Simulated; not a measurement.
# Simulated STM of Ir(511)

Wanted: filled- and empty-state images of Ir(511).

Method: plane-wave DFT, PBE, built-in PAW, in the first sound run; inputs show where later runs differ.

Most raw output is cut from this account.

## (1) The structure

The cell holds 11 atoms: 11 Ir. Its edges and angles: a = 2.715 Å, b = 7.184 Å, c = 24.390 Å, α = 90.0°, β = 90.0°, γ = 100.9°. Vacuum lies along c.

## (2) Relaxing the slab

The structure is relaxed first, because levels and dipoles at a surface follow the positions of the outer atoms.

The input, input.yaml:

```yaml
crystal:
  lattice:
    - [2.71529004, 0.0, 0.0]
    - [-1.35764502, 7.05453046, 0.0]
    - [0.0, 0.0, 24.3900834456]
  atoms:
    - { symbol: Ir, position: [0.55555556, 0.11111111, 0.3485022927] }
    - { symbol: Ir, position: [0.74074074, 0.48148148, 0.3788018342] }
    - { symbol: Ir, position: [0.92592593, 0.85185185, 0.4091013756] }
    - { symbol: Ir, position: [0.11111111, 0.22222222, 0.4394009171] }
    - { symbol: Ir, position: [0.2962963, 0.59259259, 0.4697004585] }
    - { symbol: Ir, position: [0.48148148, 0.96296296, 0.5] }
    - { symbol: Ir, position: [0.66666667, 0.33333333, 0.5302995415] }
    - { symbol: Ir, position: [0.85185185, 0.7037037, 0.5605990829] }
    - { symbol: Ir, position: [0.03703704, 0.07407407, 0.5908986244] }
    - { symbol: Ir, position: [0.22222222, 0.44444444, 0.6211981658] }
    - { symbol: Ir, position: [0.40740741, 0.81481481, 0.6514977073] }
kpoints:
  mp_grid: { grid: [10, 4, 1] }
hamiltonian:
  xc: pbe
scf:
  occupations: { method: fermi_dirac, width: 0.1 }
  convergence: { dr2_threshold: 1.0e-08 }
efield:
  axis: 3
  dipole_correction: true
  ramp_position: 0.97
  ramp_width: 0.06
relax:
  f_tol: 0.015
  max_steps: 90
  constraints: [{ sites: [0, 1, 2] }]
output:
  write_potential: true
  write_density: true
  volumetric_format: npy
```

Command:

```console
$ dft run input.yaml --threads 4 --pin off --max-ram 12288MiB --backend cpu --events-out ev --progress --plain --runs-dir out
```

The job ended after 3.6 min (4 threads of Arm Neoverse V1, shared host; peak memory 1.7 GiB).

Step by step:

```csv
step,energy less that of the first step (eV),largest force component (eV/Å)
1,0.0000,1.0871
2,-0.0977,1.2340
3,-0.1825,0.1316
4,-0.1838,0.0251
5,-0.1837,0.0348
6,-0.1839,0.0029
```

Relaxation step 5 was tried and not accepted.

The atoms that moved most (Å):

```csv
atom,dx,dy,dz,length
Ir11,0.001,-0.009,-0.126,0.126
Ir9,0.001,0.025,0.085,0.088
Ir10,0.001,0.009,-0.081,0.082
Ir4,0.001,0.025,-0.055,0.060
Ir5,0.000,0.028,-0.051,0.058
Ir8,0.001,-0.031,-0.034,0.045
Ir7,0.002,-0.041,-0.013,0.043
Ir6,0.000,0.013,0.002,0.014
```

Final coordinates:

```cif
data_structure
_symmetry_space_group_name_H-M 'P 1'
_symmetry_Int_Tables_number 1
_cell_length_a 2.7153
_cell_length_b 7.1840
_cell_length_c 24.3901
_cell_angle_alpha 90.000
_cell_angle_beta 90.000
_cell_angle_gamma 100.893
_cell_volume 467.19
loop_
_atom_site_label
_atom_site_type_symbol
_atom_site_fract_x
_atom_site_fract_y
_atom_site_fract_z
_atom_site_occupancy
Ir1 Ir 0.55556 0.11111 0.34850 1
Ir2 Ir 0.74074 0.48148 0.37880 1
Ir3 Ir 0.92593 0.85185 0.40910 1
Ir4 Ir 0.11320 0.22570 0.43714 1
Ir5 Ir 0.29815 0.59659 0.46762 1
Ir6 Ir 0.48260 0.96486 0.50009 1
Ir7 Ir 0.66445 0.32756 0.52975 1
Ir8 Ir 0.84989 0.69938 0.55922 1
Ir9 Ir 0.03922 0.07760 0.59437 1
Ir10 Ir 0.22334 0.44565 0.61786 1
Ir11 Ir 0.40701 0.81354 0.64633 1
```

Numbers from this step:

```
energy at zero smearing        : -131281.3205 eV
work function, upper face      : 5.350 eV
work function, lower face      : 5.285 eV
dipole along the normal        : -0.006858 e·Å
step between the vacuum levels : 0.06478 eV
```

The relaxation took 6 steps and lowered the energy by 0.18 eV; the largest force on the free atoms ends at 0.0029 eV/Å.

The work function of the upper face is 5.35 eV.

## (3) Images and spectra

This step: plane-wave DFT, PBE, built-in PAW; Tersoff-Hamann images.

In the Tersoff-Hamann model the current follows the density of the states between the Fermi level and the bias, at the tip's place. That density is a faint tail, so the mesh is dense, empty bands are added and converged tightly, and narrow windows give the spectrum.

The input, input.yaml:

```yaml
crystal:
  lattice:
    - [2.71529004, 0.0, 0.0]
    - [-1.35764502, 7.05453046, 0.0]
    - [0.0, 0.0, 24.3900834456]
  atoms:
    - { symbol: Ir, position: [0.555555555, 0.11111111, 0.3485022927] }
    - { symbol: Ir, position: [0.74074074, 0.48148148, 0.3788018342] }
    - { symbol: Ir, position: [0.925925925, 0.85185185, 0.4091013756] }
    - { symbol: Ir, position: [0.1131995307, 0.2257002259, 0.4371363092] }
    - { symbol: Ir, position: [0.2981487228, 0.5965871655, 0.4676236209] }
    - { symbol: Ir, position: [0.482595301, 0.9648567964, 0.50008872] }
    - { symbol: Ir, position: [0.6644527537, 0.3275613683, 0.5297544357] }
    - { symbol: Ir, position: [0.8498859951, 0.6993799874, 0.5592240125] }
    - { symbol: Ir, position: [0.0392214176, 0.0776020859, 0.5943677314] }
    - { symbol: Ir, position: [0.2233356061, 0.4456537128, 0.6178578876] }
    - { symbol: Ir, position: [0.4070051192, 0.8135395597, 0.6463295709] }
kpoints:
  mp_grid: { grid: [22, 10, 1] }
hamiltonian:
  xc: pbe
scf:
  occupations: { method: fermi_dirac, width: 0.05 }
  convergence: { dr2_threshold: 1.0e-09 }
  n_extra_bands: 23
efield:
  axis: 3
  dipole_correction: true
  ramp_position: 0.97
  ramp_width: 0.06
output:
  band_densities:
    - { e_range: [-0.1, 0] }
    - { e_range: [-0.5, 0] }
    - { e_range: [-1.0, 0] }
    - { e_range: [0, 0.1] }
    - { e_range: [0, 0.5] }
    - { e_range: [0, 1.0] }
    - { e_range: [-2.0, -1.8] }
    - { e_range: [-1.8, -1.6] }
    - { e_range: [-1.6, -1.4] }
    - { e_range: [-1.4, -1.2] }
    - { e_range: [-1.2, -1.0] }
    - { e_range: [-1.0, -0.8] }
    - { e_range: [-0.8, -0.6] }
    - { e_range: [-0.6, -0.4] }
    - { e_range: [-0.4, -0.2] }
    - { e_range: [-0.2, 0.0] }
    - { e_range: [0.0, 0.2] }
    - { e_range: [0.2, 0.4] }
    - { e_range: [0.4, 0.6] }
    - { e_range: [0.6, 0.8] }
    - { e_range: [0.8, 1.0] }
    - { e_range: [1.0, 1.2] }
    - { e_range: [1.2, 1.4] }
    - { e_range: [1.4, 1.6] }
    - { e_range: [1.6, 1.8] }
    - { e_range: [1.8, 2.0] }
  band_residual_tolerance: 0.0001
  dos: { projected: true, e_range: [-5, 4] }
  write_potential: true
  write_density: true
  volumetric_format: npy
```

Run time: 7 min. Hardware: 4 threads; peak memory 5.7 GiB; 28 min of CPU time.

This step gave:

| Property | Result |
| --- | --- |
| energy at zero smearing | -131281.2820 eV |
| work function, upper face | 5.342 eV |
| work function, lower face | 5.275 eV |
| dipole along the normal | -0.007078 e·Å |
| decay constant at -0.1 V | 1.257 Å⁻¹ |
| decay constant at -0.5 V | 1.289 Å⁻¹ |
| decay constant at -1 V | 1.305 Å⁻¹ |
| decay constant at +0.1 V | 1.268 Å⁻¹ |
| decay constant at +0.5 V | 1.224 Å⁻¹ |
| decay constant at +1 V | 1.196 Å⁻¹ |
| step between the vacuum levels | 0.06686 eV |

Tip height over the top atom over a1 and a2. Constant current at the density 1.207e-07 e/Å^3, sample bias +0.1 V.

Ten even steps from '_' (4.66 Å) to '@' (5.21 Å):
```
########################################
%%%%%%%%%%%%%%%%%%%%%%%%%%%%%%%%%%%%%%%%
@@@@@@@@@@@@@@@@@@@@@@@@@@@@@@@@@@@@@@@@
@@@@@@@@@@@@@@@@@@@@@@@@@@@@@@@@@@@@@@@@
@@@@@@@@@@@@@@@@@@@@@@@@@@@@@@@@@@@@@@@@
@@@@@@@@@@@@@@@@@@@@@@@@@@@@@@@@@@@@@@@@
@@@@@@@@@@@@@@@@@@@@@@@@@@@@@@@@@@@@@@@@
%%%%%%@@@@@@@@@@@@@@@@%%%%%%%%%%%%%%%%%%
%%%%%%%%%%%%%%%%%%%%%%%%%%%%%%%%%%%%%%%%
########################################
******************************++++++****
====++++++++++++++++====================
----------------------------------------
::::::::::::::::::::::::::::::::::::::::
........................................
................________________________
________________________________________
________________________________________
________________________________________
________________________________________
........................................
::::::::::::::::::::::::::::::::::::::::
--------------================----------
++++++++++++++++++++++++++++++++++++++++
****************************************
```
Columns: a1 from 0 to 0.95; rows upwards: a2 from 0 to 0.96.

Tip height over the top atom over a1 and a2. Constant current at the density 1.397e-04 e/Å^3, sample bias +0.5 V.

Ten even steps from '0' (2.18 Å) to '9' (3.36 Å):
```
77788888888888888877
88888999999999888888
99999999999999999999
99999999999999999999
99999999999999999999
99999999999999999999
99999999999999998888
88888888888888888888
77778888887777777777
66777777777666666666
56666666666555555555
55555555555444444444
44444444444444333444
33444444333333333333
33333333333322222333
22333332222222222222
22222222211111111122
11111111111000011111
00000000000000000000
00000000000000000000
00000000000000000000
11122222222222222222
33334444444444444433
55555556666666655555
66677777777777777766
```
Columns: a1 from 0 to 0.95; rows upwards: a2 from 0 to 0.96.

Tip height over the top atom over a1 and a2. Constant current at the density 1.048e-06 e/Å^3, sample bias +0.5 V.

Values in Å, 12 rows by 16 columns, each cell a mean:
```
5.15 5.15 5.15 5.15 5.15 5.16 5.16 5.16 5.16 5.16 5.15 5.15 5.15 5.15 5.15 5.15
5.22 5.22 5.23 5.23 5.23 5.23 5.23 5.23 5.23 5.23 5.23 5.23 5.22 5.22 5.22 5.22
5.23 5.23 5.23 5.24 5.24 5.24 5.24 5.24 5.24 5.24 5.23 5.23 5.23 5.23 5.23 5.23
5.18 5.18 5.18 5.18 5.18 5.18 5.18 5.18 5.18 5.18 5.18 5.18 5.17 5.17 5.17 5.18
5.07 5.07 5.07 5.07 5.07 5.07 5.07 5.07 5.07 5.07 5.07 5.06 5.06 5.06 5.06 5.06
4.91 4.91 4.92 4.92 4.92 4.92 4.92 4.91 4.91 4.91 4.91 4.91 4.91 4.91 4.91 4.91
4.74 4.74 4.75 4.75 4.75 4.74 4.74 4.74 4.74 4.74 4.74 4.73 4.73 4.74 4.74 4.74
4.59 4.59 4.59 4.59 4.59 4.59 4.59 4.59 4.58 4.58 4.58 4.58 4.58 4.58 4.59 4.59
4.51 4.51 4.51 4.51 4.51 4.51 4.51 4.51 4.51 4.51 4.51 4.51 4.51 4.51 4.51 4.51
4.59 4.59 4.59 4.59 4.59 4.59 4.59 4.59 4.59 4.59 4.59 4.59 4.59 4.59 4.59 4.59
4.79 4.79 4.79 4.79 4.80 4.80 4.80 4.80 4.80 4.80 4.80 4.80 4.80 4.80 4.80 4.79
5.00 5.00 5.00 5.00 5.00 5.01 5.01 5.01 5.01 5.01 5.01 5.01 5.00 5.00 5.00 5.00
```
Columns: a1 from 0 to 0.95; rows upwards: a2 from 0 to 0.96.

Tip height over the top atom over a1 and a2. Constant current at the density 7.086e-07 e/Å^3, sample bias -0.5 V.

Ten even steps from '0' (4.53 Å) to '9' (5.24 Å):
```
88888888888888888888
88899999999999999888
99999999999999999999
99999999999999999999
99999999999999999999
99999999999999999999
99999999999999999999
88899999999888888888
88888888888888888888
77777777777777777777
66666666666666666666
55555555555555544555
33344444333333333333
22222222222222222222
11111111111111111111
00000000000000000000
00000000000000000000
00000000000000000000
00000000000000000000
11111111111111111111
22222222222222222222
33333333333333333333
44444444444444444444
66666666666666666666
77777777777777777777
```
Columns: a1 from 0 to 0.95; rows upwards: a2 from 0 to 0.96.

Density over a1 and a2. Constant height 5 Å over the top atom, sample bias -0.1 V.

Ten even steps from '0' (0.79 × 1e-7 e/Å³) to '9' (3.19 × 1e-7 e/Å³):
```
66666666666666666666
77778888888888887777
88889999999999998888
99999999999999999999
99999999999999999999
99999999999999999999
88888888888888888888
77777777777777777777
66666666666666666666
44444555544444444444
33333333333333333333
22222222222222222222
11111111111111111111
11111111111111111111
00000000000000000000
00000000000000000000
00000000000000000000
00000000000000000000
00000000000000000000
00000000000000000000
00000000000000000000
11111111111111111111
22222222222222222222
33333334444444443333
55555555555555555555
```
Columns: a1 from 0 to 0.95; rows upwards: a2 from 0 to 0.96.

Table of local density of states 4 A over the top atom by energy, zero at the Fermi level; values in e/(Å³ eV):

```csv
energy (eV),mean over the cell,over Ir (atom 11)
-1.90,1.9e-6,3.4e-6
-1.70,2.2e-6,2.9e-6
-1.50,3.7e-6,5.4e-6
-1.30,7.1e-6,1.2e-5
-1.10,7.4e-6,1.3e-5
-0.90,1.7e-5,3.4e-5
-0.70,1.9e-5,3.9e-5
-0.50,1.9e-5,4.1e-5
-0.30,1.8e-5,4.1e-5
-0.10,2.1e-5,4.5e-5
-0.05,2.3e-5,4.6e-5
0.05,1.5e-5,3.1e-5
0.10,2.4e-5,4.9e-5
0.30,2.8e-5,6.2e-5
0.50,1.9e-5,4.1e-5
0.70,2.1e-5,4.8e-5
0.90,3.0e-5,6.2e-5
1.10,3.3e-5,6.7e-5
1.30,2.2e-5,4.1e-5
1.50,3.1e-5,6.0e-5
1.70,3.2e-5,5.7e-5
1.90,3.6e-5,7.5e-5
```

States from 0 to 1 eV. Table of planar mean of the window's density by height over the top atom:

```csv
height over the top atom (Å),planar mean of the window's density (e/Å³)
1.50,0.00818
1.75,0.00472
2.00,0.00268
2.25,0.00151
2.50,8.5e-4
2.75,4.7e-4
3.00,2.6e-4
3.25,1.5e-4
3.50,8.1e-5
3.75,4.5e-5
4.00,2.5e-5
4.25,1.3e-5
4.50,7.4e-6
4.75,4.0e-6
5.00,2.2e-6
5.25,1.2e-6
5.50,6.6e-7
5.75,3.6e-7
6.00,2.0e-7
6.25,1.1e-7
6.50,6.1e-8
6.75,3.4e-8
7.00,1.8e-8
```

Projected DOS per atom over height of the atomic layer and energy from the Fermi level. Layers: Ir Ir Ir Ir Ir Ir Ir Ir Ir Ir Ir from below.

Values in states/eV, 22 rows by 11 columns, each cell a mean:
```
0.18 0.19 0.20 0.21 0.23 0.25 0.23 0.21 0.19 0.19 0.18
0.17 0.17 0.18 0.19 0.18 0.18 0.17 0.19 0.18 0.17 0.17
0.21 0.20 0.23 0.25 0.21 0.20 0.21 0.24 0.23 0.20 0.20
0.25 0.23 0.25 0.29 0.24 0.22 0.24 0.28 0.26 0.23 0.25
0.27 0.25 0.25 0.26 0.24 0.20 0.23 0.26 0.27 0.26 0.28
0.36 0.34 0.34 0.30 0.30 0.23 0.29 0.31 0.35 0.35 0.38
0.74 0.82 0.68 0.67 0.78 0.61 0.78 0.73 0.71 0.81 0.83
1.31 1.28 1.30 1.42 1.47 1.48 1.46 1.41 1.22 1.29 1.26
1.25 1.21 1.26 1.20 1.08 1.38 1.11 1.18 1.24 1.22 1.21
1.63 1.48 1.27 1.25 0.98 1.09 0.94 1.16 1.27 1.40 1.51
1.97 1.55 1.13 1.06 0.91 0.83 0.89 1.03 1.09 1.40 1.68
1.83 1.60 1.03 1.08 0.91 0.84 1.04 1.12 1.20 1.62 1.68
1.74 1.70 1.18 0.99 0.96 1.03 1.05 1.00 1.28 1.66 1.63
1.72 1.52 1.33 0.69 1.05 1.10 1.09 0.75 1.39 1.40 1.64
1.56 1.60 1.02 0.70 0.99 0.95 1.00 0.73 1.04 1.60 1.51
1.91 1.55 1.29 0.98 0.81 0.99 0.83 0.89 1.33 1.57 1.96
1.88 1.48 1.26 1.02 0.99 1.02 1.01 0.90 1.27 1.41 1.72
1.57 1.53 1.53 1.37 1.49 1.34 1.43 1.22 1.30 1.40 1.22
1.25 1.33 1.55 1.24 1.52 1.49 1.45 1.46 1.59 1.45 1.30
1.04 0.88 1.51 1.09 1.16 1.26 1.10 1.06 1.40 0.97 1.13
1.07 1.20 1.35 1.15 1.23 1.53 1.37 1.13 1.55 1.18 1.26
0.77 0.94 0.99 0.96 1.09 1.05 1.16 0.87 1.07 0.96 0.97
```
Columns: height of the atomic layer (Å) from 8.5 to 15.8 (not evenly spaced); rows upwards: energy from the Fermi level (eV) from -4.97 to 3.92.

Band density in the cb plane at fractional x = 0.039, with atoms of Ir within 0.2 Å of it.

Ten steps, logarithmic in the rise over the least value, from '0' (0.000 Å⁻³) to '9' (0.057 Å⁻³), each cell a mean:
```
00000012222346775323443224566432222100000000
00000011223468898633443223333234432210000000
00000001123579999732333344422345543210000000
00000000123578997631123577643455543210000000
00000000112456775432224789853565543210000000
00000000123333443345434788753455443210000000
00000001234444323566544688642233332110000000
00000001245666534677643565434443322100000000
00000012346677643677642222357765321100000000
00000011345666532465432211478976432100000000
00000011234666431233334432578887532100000000
00000011233454334432235542479987532100000000
00000011222223467763235542357765431000000000
00000012333213688985334432233444321000000000
00000123344323689986322223454443211000000000
00000123444433589886311246776653210000000000
00000123444432468764211258989874210000000000
00000123344322345432232269999974211000000000
00000122333223443212343247888753221100000000
```
Columns run along c (16.0 Å, from fractional 0.20 to 0.85 of the cell), rows up along b (7.2 Å). Atoms in or near the plane, at fractional coordinates: Ir at (0.44, 0.23), Ir at (0.59, 0.08).

Band density in the cb plane at fractional x = 0.039, with atoms of Ir within 0.2 Å of it.

Ten steps, logarithmic in the rise over the least value, from '0' (0.00 Å⁻³) to '9' (0.20 Å⁻³), each cell a mean:
```
00000122343346776323443224676433332210000000
00000012233468998633443233443344543210000000
00000001123579999742333455532456654321000000
00000000123578998632223578743566654321000000
00000000123456776433225789854566654321000000
00000001123444444455435789853455554310000000
00000001234554434577645788743334443210000000
00000001345667644688644566434444432110000000
00000012356788744688642333357875432100000000
00000012346777643566543322579987532100000000
00000011345676532344335543689987642100000000
00000011234555334542245653589987642100000000
00000012233333467864345543357766532100000000
00000122333324689986334443234554321000000000
00000123444434789987323334555544311000000000
00001134555434689886311246787654210000000000
00001234555433578764211258999874311000000000
00001134555432455532232269999974321000000000
00000123444334554222343247888754321100000000
```
Columns run along c (16.0 Å, from fractional 0.20 to 0.85 of the cell), rows up along b (7.2 Å). Atoms in or near the plane, at fractional coordinates: Ir at (0.44, 0.23), Ir at (0.59, 0.08).

Band density in the cb plane at fractional x = 0.039, with atoms of Ir within 0.2 Å of it.

Ten steps, logarithmic in the rise over the least value, from '0' (0.00 Å⁻³) to '9' (0.41 Å⁻³), each cell a mean:
```
00000122344346775323443224676544433210000000
00000012233468898633443333443345543210000000
00000001123579999743343456532456654321000000
00000000123578998632234678743566654321000000
00000000123456776433335789854566654321000000
00000000123445544456545789753455554310000000
00000001234555434577645788753344443210000000
00000001345677544687654566444444432110000000
00000012356788744688643333467775432100000000
00000012356778643566543323689987542100000000
00000012345677532344345543689988642100000000
00000012234555434543345653589987642100000000
00000012233333467874345543357776532100000000
00000122333324689986445543345555421000000000
00000123444434799997433334555554321000000000
00001134555544689887411246787654211000000000
00001234555533478765311368999874311000000000
00001134555432356543332369999975321000000000
00000123444333454322343247888764322100000000
```
Columns run along c (16.0 Å, from fractional 0.20 to 0.85 of the cell), rows up along b (7.2 Å). Atoms in or near the plane, at fractional coordinates: Ir at (0.44, 0.23), Ir at (0.59, 0.08).

By hand: a state at energy E under a flat barrier decays with κ = 0.512 √(barrier in eV) Å⁻¹. For the window at +0.1 V the mean barrier is 5.34 − (+0.05) = 5.29 eV, so κ = 1.18 Å⁻¹ for states at the zone centre; the fit gives 1.27 Å⁻¹. It is larger, as for states with momentum along the surface, which decay faster.

Over the biases and setpoints the corrugation runs from 0.56 to 1.2 Å.

[end of part 1 of 2]

[Logs are printed without paths, hosts, clocks, repeated set-up lines and the standing remarks that a program may print on its own settings, such as how far it seeks lower states.]

[Hosts, paths, dates, database ids (printed as entryN), source tags and the programs' standing remarks are cut or masked in the printed files.]
